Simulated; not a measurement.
# In2Se2 under antimonene, AA': dipole of the cell against applied field, fitted and tested on a withheld row

System: In2Se2 under antimonene, AA', 2 Se, 2 In and 2 Sb in the cell. Cell as run: a = 4.080, b = 4.080, c = 27.715 Å, angles 90.0, 90.0, 120.0°, 6 atoms. From the study “Stack of In2Se2 under antimonene, upper layer turned by 180° in a perpendicular field”.

Method: plane-wave DFT, PBE-D3(BJ), built-in PAW; response to a field along the normal, atoms held. The program's warnings: xc potential rough in thin density. Semilocal functionals give gaps that are too small, and excitons are not included. Spin-orbit coupling is left out, which matters for the bands of elements this heavy.

Results; the value marked ? is withheld:

| applied field (V/Å) | dipole of the cell (e·Å) |
| --- | --- |
| -0.4 | -0.3598 |
| -0.3 | -0.2658 |
| -0.2 | ? |
| -0.1 | -0.0784 |
| -0.05 | -0.0315 |
| 0 | 0.0153 |
| 0.05 | 0.0621 |
| 0.1 | 0.1089 |
| 0.2 | 0.2026 |
| 0.3 | 0.2963 |
| 0.4 | 0.3901 |

**Question.** Fit the rows given and predict the dipole of the cell at applied field = -0.2 V/Å.

**Law.** In a weak field the induced dipole is proportional to the field, so the points should lie on a straight line whose intercept is the permanent dipole. In symbols, p = c0 + c1 F, with dipole of the cell in e·Å.

**Fit.** Least squares on 10 rows: the means are 0.02 for F and 0.03398 for the value; the sums about the means are Sxx = 0.561 and Sxy = 0.525724. So c1 = Sxy/Sxx = 0.937119 and c0 = 0.03398 − c1 × 0.02 = 0.015238.

| applied field (V/Å) | computed | fit | computed − fit |
| --- | --- | --- | --- |
| -0.4 | -0.3598 | -0.35961 | -0.00019 |
| -0.3 | -0.2658 | -0.26590 | 0.00010 |
| -0.1 | -0.0784 | -0.07847 | 0.00007 |
| -0.05 | -0.0315 | -0.03162 | 0.00012 |
| 0 | 0.0153 | 0.01524 | 0.00006 |
| 0.05 | 0.0621 | 0.06209 | 0.00001 |
| 0.1 | 0.1089 | 0.10895 | -0.00005 |
| 0.2 | 0.2026 | 0.20266 | -0.00006 |
| 0.3 | 0.2963 | 0.29637 | -0.00007 |
| 0.4 | 0.3901 | 0.39009 | 0.00001 |

The slope, 0.937 e Å²/V, is the response of the cell; times 14.40 eV Å it is a polarisability volume α of 13.5 Å³. Over the cell's area of 14.42 Å², 4πα/A = 11.8 Å, which in a slab model is d (1 − 1/ε).

**Prediction.** At applied field = -0.2 V/Å the law predicts -0.17219 e·Å. The computed value is -0.1720 e·Å, 0.00019 above the prediction (0.1 % of it). The row lies between fitted rows, so this is an interpolation. The miss is 2.1 times the rms residual of the fit, 0.00009.

Measured cost of this study's runs, whether or not they are used above (PBE-D3(BJ), InSbSe, 6 atoms, k-mesh 12×12×1, cutoff 420 eV), all on 4 threads of Intel Xeon at 2.50GHz (Skylake/Cascade Lake), shared host:

| run | runs | wall time |
| --- | --- | --- |
| SCF, bands and DOS | 1 | 53 s |
| SCF and bands | 10 | 49 to 55 s each |

[Hosts, paths, dates, database ids (printed as entryN), source tags and the programs' standing remarks are cut or masked in the printed files.]

[Maps of the electrostatic potential energy from the program leave out the sawtooth potential of an applied field or a dipole correction, so their vacuum need not be flat; planar profiles and work functions include it.]
